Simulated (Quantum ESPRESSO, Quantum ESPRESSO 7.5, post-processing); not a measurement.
# Complex bands of CsSnBr3 (cubic perovskite type) under compression and tension

How does squeezing or stretching CsSnBr3 (cubic perovskite type) change its quality as a tunnel barrier?

Main program and level: Quantum ESPRESSO 7.5; plane-wave DFT, PBE, GBRV ultrasoft pseudopotentials.

Report form: the programs' logs are mostly left out.

## (1) The starting structure

Symmetry: Pm-3m, No. 221, cubic system. The conventional cell has a = 5.617 Å, b = 5.617 Å, c = 5.617 Å, α = 90.00°, β = 90.00°, γ = 90.00°. Nearest to Cs lie 12 Br at 3.97 Å. Br has 2 Sn at 2.81 Å and 4 Cs at 3.97 Å nearest. Sn has 6 Br at 2.81 Å nearest. Farther neighbours and most contacts between anions are not listed.

## (2) Self-consistent run, a = 5.617 Å

pwcond needs a cell whose third axis lies along the current and stands perpendicular to the other two.

File a0.scf.in:

```
&control
  prefix = 'a0.scf'
  outdir = './out'
  pseudo_dir = './pseudo'
  calculation = 'scf'
  tprnfor = .true.
/
&system
  ibrav = 0
  nat = 5
  ntyp = 3
  ecutwfc = 40
  ecutrho = 200
  occupations = 'fixed'
  nbnd = 26
/
&electrons
  conv_thr = 1e-09
  mixing_beta = 0.6
  electron_maxstep = 120
/
ATOMIC_SPECIES
  Cs  132.9055  cs_pbe_v1.uspp.F.UPF
  Br  79.9040  br_pbe_v1.4.uspp.F.UPF
  Sn  118.7100  sn_pbe_v1.4.uspp.F.UPF
CELL_PARAMETERS angstrom
  5.61700000000000 0.00000000000000 0.00000000000000
  0.00000000000000 5.61700000000000 0.00000000000000
  0.00000000000000 0.00000000000000 5.61700000000000
ATOMIC_POSITIONS crystal
  Cs  0.000000000000 0.000000000000 0.000000000000
  Br  0.500000000000 0.500000000000 0.000000000000
  Sn  0.500000000000 0.500000000000 0.500000000000
  Br  0.500000000000 0.000000000000 0.500000000000
  Br  0.000000000000 0.500000000000 0.500000000000
K_POINTS automatic
  6 6 6 0 0 0
```

On the command line:

```
$ OMP_NUM_THREADS=1 mpirun -n 4 pw.x -nk 4 -in a0.scf.in > a0.scf.out
```

It took 12 s on 4 MPI ranks of Intel Xeon 6975P-C (Granite Rapids), shared host; peak memory 0.44 GiB.

The run finished, but its numbers are not taken as the system's. The fault: fixed occupations without a gap.

## (3) Complex band structure, a = 5.617 Å

ikind = 0 solves one period of the crystal for all kz, real and complex, at each energy and k across. ewind and epsproj trim the two-dimensional plane-wave basis; nz1 sets the subslabs.

File a0.cbs.in:

```
&inputcond
  outdir = './out'
  prefixl = 'a0.scf'
  band_file = 'a0.cbs'
  ikind = 0
  ewind = 4.0
  epsproj = 1e-05
  nz1 = 7
  energy0 = 5.98
  denergy = -0.23
/
3
  0.00000000 0.00000000 1.00000000
  0.50000000 0.00000000 1.00000000
  0.50000000 0.50000000 1.00000000
31
```

On the command line:

```
$ OMP_NUM_THREADS=1 mpirun -n 4 pwcond.x -in a0.cbs.in > a0.cbs.out
```

The job ended after 5.5 min (4 MPI ranks; peak memory 0.52 GiB; 22 min of CPU time).

The run finished, but its numbers are not taken as the system's. The fault: fixed occupations without a gap.

## (4) Ground state, a = 5.796 Å

a1.scf.in is the input of step 2 with these lines changed:

```diff
@@ -1,3 +1,3 @@
 &control
-  prefix = 'a0.scf'
+  prefix = 'a1.scf'
   outdir = './out'
@@ -26,5 +26,5 @@
 CELL_PARAMETERS angstrom
-  5.61700000000000 0.00000000000000 0.00000000000000
-  0.00000000000000 5.61700000000000 0.00000000000000
-  0.00000000000000 0.00000000000000 5.61700000000000
+  5.79600000000000 0.00000000000000 0.00000000000000
+  0.00000000000000 5.79600000000000 0.00000000000000
+  0.00000000000000 0.00000000000000 5.79600000000000
 ATOMIC_POSITIONS crystal
```

On the command line:

```
$ OMP_NUM_THREADS=1 mpirun -n 4 pw.x -nk 4 -in a1.scf.in > a1.scf.out
```

Wall time 13 s (4 MPI ranks); peak memory 0.47 GiB.

Read from the output:

| Item | Value |
| --- | --- |
| free energy | -4942.9317 eV |
| valence top, on the run's zero | 4.884 eV |
| conduction bottom, on the run's zero | 5.270 eV |
| gap by band count | 0.3867 eV |

## (5) Complex bands with pwcond.x, a = 5.796 Å

a1.cbs.in is the input of step 3 with these lines changed:

```diff
@@ -2,4 +2,4 @@
   outdir = './out'
-  prefixl = 'a0.scf'
-  band_file = 'a0.cbs'
+  prefixl = 'a1.scf'
+  band_file = 'a1.cbs'
   ikind = 0
```

On the command line:

```
$ OMP_NUM_THREADS=1 mpirun -n 4 pwcond.x -in a1.cbs.in > a1.cbs.out
```

Elapsed: 6.4 min, on 4 MPI ranks; peak memory 0.52 GiB; 26 min of CPU time.

This step gave:

```
peak of the smallest κ at (1/2, 1/2) : 0.029 Å⁻¹
```

K across = (0, 0) in the cell's reciprocal vectors; values within 0.0025 1/Å of each other count once, columns are sorted by size at each energy, a dash where no further value was kept. Table of Im kz of the slowest decaying states by energy, zero at the highest filled level of the SCF mesh:

```csv
energy (eV),decay 1 (Å⁻¹),decay 2 (Å⁻¹),decay 3 (Å⁻¹)
-0.92,0.16,0.445,0.553
-0.69,0.164,0.439,0.55
-0.46,0.166,0.431,0.544
-0.23,0.164,0.421,0.537
0.00,0.16,0.408,0.528
0.23,0.153,0.393,0.517
0.46,0.143,0.375,0.504
0.69,0.129,0.354,0.489
0.92,0.11,0.33,0.473
1.15,0.083,0.301,0.454
1.38,0.029,0.267,0.433
1.61,0.225,0.409,0.478
1.84,0.169,0.382,0.444
2.07,0.069,0.352,0.405
2.30,0.316,0.362,0.417
2.76,0.216,0.245,0.358
2.99,0.131,0.148,0.32
3.22,0.275,0.412,0.777
3.45,0.011,0.215,0.316
3.68,0.079,0.117,0.167
3.91,0.136,0.646,0.697
4.14,0.172,0.449,0.784
4.37,0.079,0.114,0.184
4.60,0.071,0.105,0.162
4.83,0.072,0.114,0.117
5.06,0.056,0.114,0.176
5.29,0.096,0.105,0.224
5.52,0.086,0.121,0.232
5.75,0.047,0.05,0.139
5.98,0.049,0.154,0.225
```

## (6) Self-consistent run, a = 5.975 Å

a2.scf.in is the input of step 4 with these lines changed:

```diff
@@ -1,3 +1,3 @@
 &control
-  prefix = 'a1.scf'
+  prefix = 'a2.scf'
   outdir = './out'
@@ -26,5 +26,5 @@
 CELL_PARAMETERS angstrom
-  5.79600000000000 0.00000000000000 0.00000000000000
-  0.00000000000000 5.79600000000000 0.00000000000000
-  0.00000000000000 0.00000000000000 5.79600000000000
+  5.97500000000000 0.00000000000000 0.00000000000000
+  0.00000000000000 5.97500000000000 0.00000000000000
+  0.00000000000000 0.00000000000000 5.97500000000000
 ATOMIC_POSITIONS crystal
```

On the command line:

```
$ OMP_NUM_THREADS=1 mpirun -n 4 pw.x -nk 4 -in a2.scf.in > a2.scf.out
```

It took 13 s on 4 MPI ranks; peak memory 0.6 GiB.

Read from the output:

```
free energy                          : -4942.9467 eV
valence top, on the run's zero       : 3.518 eV
conduction bottom, on the run's zero : 4.357 eV
gap by band count                    : 0.8393 eV
```

The run needed 8 iterations to bring the estimated error under 1e-09 Ry.

## (7) Complex bands with pwcond.x, a = 5.975 Å

a2.cbs.in is the input of step 5 with these lines changed:

```diff
@@ -2,4 +2,4 @@
   outdir = './out'
-  prefixl = 'a1.scf'
-  band_file = 'a1.cbs'
+  prefixl = 'a2.scf'
+  band_file = 'a2.cbs'
   ikind = 0
```

On the command line:

```
$ OMP_NUM_THREADS=1 mpirun -n 4 pwcond.x -in a2.cbs.in > a2.cbs.out
```

It took 12 min on 4 MPI ranks; peak memory 0.87 GiB.

Read from the output:

| Property | Result |
| --- | --- |
| peak of the smallest κ at (1/2, 0) | 0.128 Å⁻¹ |
| peak of the smallest κ at (1/2, 1/2) | 0.062 Å⁻¹ |

K across = (0, 0) in the cell's reciprocal vectors; values within 0.0025 1/Å of each other count once, columns are sorted by size at each energy, a dash where no further value was kept. Table of Im kz of the slowest decaying states by energy, zero at the highest filled level of the SCF mesh:

```csv
energy (eV),decay 1 (Å⁻¹),decay 2 (Å⁻¹),decay 3 (Å⁻¹)
-0.92,0.153,0.458,0.553
-0.69,0.163,0.46,0.566
-0.46,0.169,0.459,0.572
-0.23,0.172,0.454,0.571
0.00,0.171,0.447,0.567
0.23,0.168,0.438,0.561
0.46,0.162,0.425,0.553
0.69,0.152,0.411,0.544
0.92,0.139,0.393,0.532
1.15,0.121,0.373,0.519
1.38,0.096,0.349,0.504
1.61,0.053,0.321,0.487
1.84,0.288,0.468,0.538
2.07,0.248,0.446,0.521
2.30,0.195,0.422,0.49
2.76,0.363,0.417,0.469
2.99,0.327,0.373,0.446
3.22,0.024,0.282,0.321
3.45,0.225,0.256,0.389
3.68,0.139,0.158,0.353
3.91,0.31,0.413,0.548
4.14,0.078,0.255,0.315
4.37,0.124,0.128,0.16
4.60,0.154,0.167,0.889
4.83,0.015,0.086,0.095
5.06,0.084,0.12,0.153
5.29,0.09,0.116,0.124
5.52,0.073,0.118,0.138
5.75,0.103,0.155,0.226
5.98,0.014,0.074,0.168
```

K across = (1/2, 0) in the cell's reciprocal vectors; values within 0.0025 1/Å of each other count once, columns are sorted by size at each energy, a dash where no further value was kept. Im kz of the slowest decaying states against energy, zero at the highest filled level of the SCF mesh:

```csv
energy (eV),decay 1 (Å⁻¹),decay 2 (Å⁻¹),decay 3 (Å⁻¹)
-0.92,0.434,0.58,0.688
-0.69,0.074,0.444,0.601
-0.23,0.122,0.441,0.633
0.00,0.128,0.429,0.64
0.46,0.122,0.382,0.611
0.69,0.111,0.344,0.596
1.15,0.061,0.194,0.56
1.38,0.54,0.683,0.71
1.61,0.519,0.672,0.692
2.07,0.284,0.465,0.645
2.30,0.353,0.425,0.63
2.76,0.393,0.585,0.593
2.99,0.388,0.554,0.559
3.45,0.296,0.443,0.499
3.68,0.227,0.428,0.464
3.91,0.127,0.244,0.406
4.37,0.309,0.343,0.37
4.60,0.064,0.166,0.195
5.06,0.039,0.154,0.211
5.29,0.048,0.16,0.173
5.75,0.089,0.111,0.13
5.98,0.032,0.048,0.149
```

K across = (1/2, 1/2) in the cell's reciprocal vectors; values within 0.0025 1/Å of each other count once, columns are sorted by size at each energy, a dash where no further value was kept. The Im kz of the slowest decaying states by energy, zero at the highest filled level of the SCF mesh:

```csv
energy (eV),decay 1 (Å⁻¹),decay 2 (Å⁻¹),decay 3 (Å⁻¹)
-0.92,0.225,0.365,0.562
-0.69,0.371,0.603,0.65
-0.46,0.369,0.604,0.697
-0.23,0.358,0.604,0.723
0.00,0.003,0.338,0.602
0.23,0.059,0.307,0.599
0.46,0.062,0.259,0.593
0.69,0.046,0.175,0.586
0.92,0.577,0.738,0.813
1.15,0.566,0.729,0.794
1.38,0.137,0.553,0.717
1.61,0.254,0.539,0.703
1.84,0.319,0.522,0.687
2.07,0.366,0.503,0.669
2.30,0.402,0.482,0.649
2.53,0.434,0.457,0.626
2.76,0.43,0.465,0.602
2.99,0.398,0.506,0.574
3.22,0.362,0.535,0.544
3.45,0.318,0.511,0.528
3.68,0.264,0.473,0.505
3.91,0.189,0.43,0.454
4.14,0.052,0.378,0.393
4.37,0.081,0.313,0.316
4.60,0.08,0.205,0.214
4.83,0.312,0.461,0.544
5.06,0.139,0.22,0.448
5.29,0.104,0.201,0.433
5.52,0.139,0.233,0.368
5.75,0.036,0.153,0.253
5.98,0.047,0.153,0.266
```

## (8) Self-consistent run, a = 6.155 Å

a3.scf.in is the input of step 6 with these lines changed:

```diff
@@ -1,3 +1,3 @@
 &control
-  prefix = 'a2.scf'
+  prefix = 'a3.scf'
   outdir = './out'
@@ -26,5 +26,5 @@
 CELL_PARAMETERS angstrom
-  5.97500000000000 0.00000000000000 0.00000000000000
-  0.00000000000000 5.97500000000000 0.00000000000000
-  0.00000000000000 0.00000000000000 5.97500000000000
+  6.15500000000000 0.00000000000000 0.00000000000000
+  0.00000000000000 6.15500000000000 0.00000000000000
+  0.00000000000000 0.00000000000000 6.15500000000000
 ATOMIC_POSITIONS crystal
```

On the command line:

```
$ OMP_NUM_THREADS=1 mpirun -n 4 pw.x -nk 4 -in a3.scf.in > a3.scf.out
```

The job ended after 16 s (4 MPI ranks; peak memory 0.53 GiB).

Numbers from this step:

* free energy: -4942.7813 eV
* valence top, on the run's zero: 2.341 eV
* conduction bottom, on the run's zero: 3.532 eV
* gap by band count: 1.191 eV

## (9) Complex bands with pwcond.x, a = 6.155 Å

a3.cbs.in is the input of step 7 with these lines changed:

```diff
@@ -2,4 +2,4 @@
   outdir = './out'
-  prefixl = 'a2.scf'
-  band_file = 'a2.cbs'
+  prefixl = 'a3.scf'
+  band_file = 'a3.cbs'
   ikind = 0
```

On the command line:

```
$ OMP_NUM_THREADS=1 mpirun -n 4 pwcond.x -in a3.cbs.in > a3.cbs.out
```

It took 7.4 min on 4 MPI ranks; peak memory 0.59 GiB.

This step gave:

- peak of the smallest κ at (1/2, 0): 0.14 Å⁻¹
- peak of the smallest κ at (1/2, 1/2): 0.088 Å⁻¹

K across = (0, 0) in the cell's reciprocal vectors; values within 0.0025 1/Å of each other count once, columns are sorted by size at each energy, a dash where no further value was kept. Im kz of the slowest decaying states against energy, zero at the highest filled level of the SCF mesh:

```csv
energy (eV),decay 1 (Å⁻¹),decay 2 (Å⁻¹),decay 3 (Å⁻¹)
-0.92,0.137,0.445,0.51
-0.69,0.155,0.46,0.54
-0.23,0.174,0.471,0.58
0.00,0.177,0.47,0.588
0.46,0.173,0.459,0.585
0.69,0.167,0.449,0.58
1.15,0.143,0.422,0.563
1.38,0.124,0.404,0.552
1.61,0.097,0.382,0.54
2.07,0.329,0.508,0.586
2.30,0.294,0.49,0.573
2.76,0.196,0.446,0.515
2.99,0.108,0.419,0.482
3.45,0.029,0.355,0.405
3.68,0.313,0.358,0.477
3.91,0.262,0.299,0.455
4.37,0.012,0.033,0.043
4.60,0.094,0.361,0.407
5.06,0.081,0.113,0.118
5.29,0.099,0.138,0.15
5.75,0.101,0.136,0.173
5.98,0.094,0.116,0.185
```

## (10) Ground state, a = 6.334 Å

a4.scf.in is the input of step 8 with these lines changed:

```diff
@@ -1,3 +1,3 @@
 &control
-  prefix = 'a3.scf'
+  prefix = 'a4.scf'
   outdir = './out'
@@ -26,5 +26,5 @@
 CELL_PARAMETERS angstrom
-  6.15500000000000 0.00000000000000 0.00000000000000
-  0.00000000000000 6.15500000000000 0.00000000000000
-  0.00000000000000 0.00000000000000 6.15500000000000
+  6.33400000000000 0.00000000000000 0.00000000000000
+  0.00000000000000 6.33400000000000 0.00000000000000
+  0.00000000000000 0.00000000000000 6.33400000000000
 ATOMIC_POSITIONS crystal
```

On the command line:

```
$ OMP_NUM_THREADS=1 mpirun -n 4 pw.x -nk 4 -in a4.scf.in > a4.scf.out
```

The job ended after 14 s (4 MPI ranks; peak memory 0.69 GiB; 56 s of CPU time).

This step gave:

- free energy: -4942.4899 eV
- valence top, on the run's zero: 1.347 eV
- conduction bottom, on the run's zero: 2.793 eV
- gap by band count: 1.446 eV

## (11) Complex bands with pwcond.x, a = 6.334 Å

a4.cbs.in is the input of step 9 with these lines changed:

```diff
@@ -2,4 +2,4 @@
   outdir = './out'
-  prefixl = 'a3.scf'
-  band_file = 'a3.cbs'
+  prefixl = 'a4.scf'
+  band_file = 'a4.cbs'
   ikind = 0
```

On the command line:

```
$ OMP_NUM_THREADS=1 mpirun -n 4 pwcond.x -in a4.cbs.in > a4.cbs.out
```

It took 8.5 min on 4 MPI ranks; peak memory 0.61 GiB.

This step gave:

| Quantity | Value |
| --- | --- |
| peak of the smallest κ at (1/2, 0) | 0.15 Å⁻¹ |
| peak of the smallest κ at (1/2, 1/2) | 0.108 Å⁻¹ |

K across = (0, 0) in the cell's reciprocal vectors; values within 0.0025 1/Å of each other count once, columns are sorted by size at each energy, a dash where no further value was kept. Table of Im kz of the slowest decaying states by energy, zero at the highest filled level of the SCF mesh:

```csv
energy (eV),decay 1 (Å⁻¹),decay 2 (Å⁻¹),decay 3 (Å⁻¹)
-0.92,0.102,0.383,0.411
-0.69,0.14,0.429,0.478
-0.46,0.16,0.456,0.524
-0.23,0.172,0.471,0.557
0.00,0.179,0.479,0.581
0.23,0.181,0.482,0.6
0.46,0.181,0.481,0.602
0.69,0.176,0.475,0.602
0.92,0.169,0.467,0.599
1.15,0.157,0.456,0.593
1.38,0.141,0.442,0.586
1.61,0.119,0.425,0.576
1.84,0.085,0.405,0.565
2.07,0.382,0.552,0.634
2.30,0.354,0.537,0.629
2.76,0.283,0.5,0.581
2.99,0.234,0.479,0.553
3.22,0.166,0.455,0.523
3.45,0.428,0.491,0.58
3.68,0.036,0.397,0.454
3.91,0.361,0.413,0.425
4.14,0.254,0.319,0.366
4.37,0.265,0.307,0.528
4.60,0.059,0.148,0.19
4.83,0.084,0.132,0.198
5.06,0.104,0.145,0.185
5.29,0.029,0.126,0.164
5.52,0.141,0.18,0.473
5.75,0.145,0.166,0.192
5.98,0.084,0.175,0.19
```

## (12) The series side by side

Energy, gap and decay by lattice constant:

```csv
a (Å),energy over the lowest (eV a cell),gap on the mesh (eV),slowest κ at mid-gap (1/Å),at k across,peak of κ at the zone centre (1/Å)
5.796,0.015,0.39,0.025,"(1/2, 1/2)",-
5.975,0.000,0.84,0.061,"(1/2, 1/2)",-
6.155,0.165,1.19,0.086,"(1/2, 1/2)",-
6.334,0.457,1.45,0.107,"(1/2, 1/2)",-
```

## (13) The arithmetic

Through 10 Å of barrier T ∝ exp(−2κd) is exp(−20 × 0.025) = 0.61 at a = 5.796 Å and exp(−20 × 0.107) = 0.12 at 6.334 Å, interfaces aside.

## (14) Outcome

```json
{"lattice constant of least energy": "5.896 Å", "at a = 5.796 Å: gap, slowest decay at mid-gap": "0.39 eV, 0.025 1/Å", "at a = 5.975 Å: gap, slowest decay at mid-gap": "0.84 eV, 0.061 1/Å", "at a = 6.155 Å: gap, slowest decay at mid-gap": "1.19 eV, 0.086 1/Å", "at a = 6.334 Å: gap, slowest decay at mid-gap": "1.45 eV, 0.107 1/Å"}
```

**Reading.** At a = 5.975 Å, the point nearest the energy minimum, the gap is 0.84 eV and the slowest state decays with κ = 0.061 1/Å at mid-gap (PBE, GBRV ultrasoft). A third-order Birch-Murnaghan fit puts the least energy at a = 5.896 Å. As the lattice grows from 5.80 to 6.33 Å the gap rises (0.39 to 1.45 eV) and the slowest decay at mid-gap rises (0.025 to 0.107 1/Å). Of the three points across the current, the slowest decay belongs to (1/2, 1/2) throughout. In a two-band model κ at mid-gap is 0.5123 √(m* E_g/4) with m* in electron masses; the values here ask for m* of 0.02 to 0.12, while κ/E_g runs from 0.064 to 0.074 1/(Å eV). κ at mid-gap is interpolated between grid points. Where the gap is indirect this mass is a fitting number, not a band mass. 1 of the lattice constants gave no usable decay constant. The cubic structure is imposed; its stability was not tested, and many such compounds tilt or take other structures. Only three points across the current were solved, and the gap is that of the SCF mesh. A semilocal gap is too small, and so are decay constants deep inside it. Spin-orbit coupling is left out; depending on the atoms that carry the levels of interest, it can split and shift them by tens to hundreds of meV.

[Logs are printed without paths, hosts, clocks, repeated set-up lines and the standing remarks that a program may print on its own settings, such as how far it seeks lower states.]

[Hosts, paths, dates, database ids (printed as entryN), source tags and the programs' standing remarks are cut or masked in the printed files.]

[Maps of the electrostatic potential energy from the unnamed code leave out the sawtooth potential of an applied field or a dipole correction, so their vacuum need not be flat; planar profiles and work functions include it.]
